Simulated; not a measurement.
Entries from a set of simulations; values are calculated unless marked as measured.

```xyz
6
Lattice="2.715 0.000 0.000 0.000 2.715 0.000 0.000 0.000 27.600" Properties=species:S:1:pos:R:3 subject="How Ir(100) screens a field" method="plane-wave DFT, PBE, built-in PAW (and 1 further level or step)" program="unnamed code" settings_of_one_run="cutoff 420 eV, 18×18×1 k-mesh, Fermi-Dirac occupations, smearing width 0.1 eV, metal Ir, face 100, 6 layers" cost="10 runs, 10 min in all on 2 threads of Arm Neoverse V1, shared host (the runs of this entry)" notes="The program’s warnings: xc potential rough in thin density. The atoms are held at bulk positions with the tabulated experimental lattice constant." work_function="5.55 eV" image_plane_upper_face="1.60 Å" induced_electrons_on_the_upper_face_over_eps_0e="-1.01" equivalent_conductor_thickness_p_eps_0ae="12.9 Å" inner_field_over_outer_field="-0.00263"
Ir    1.358    1.358    9.000
Ir    0.000    0.000   10.920
Ir    1.358    1.358   12.840
Ir    0.000    0.000   14.760
Ir    1.358    1.358   16.680
Ir    0.000    0.000   18.600
```

[Logs are printed without paths, hosts, clocks, repeated set-up lines and the standing remarks that a program may print on its own settings, such as how far it seeks lower states.]

[Hosts, paths, dates, database ids (printed as entryN), source tags and the programs' standing remarks are cut or masked in the printed files.]

[Maps of the electrostatic potential energy from the program leave out the sawtooth potential of an applied field or a dipole correction, so their vacuum need not be flat; planar profiles and work functions include it.]
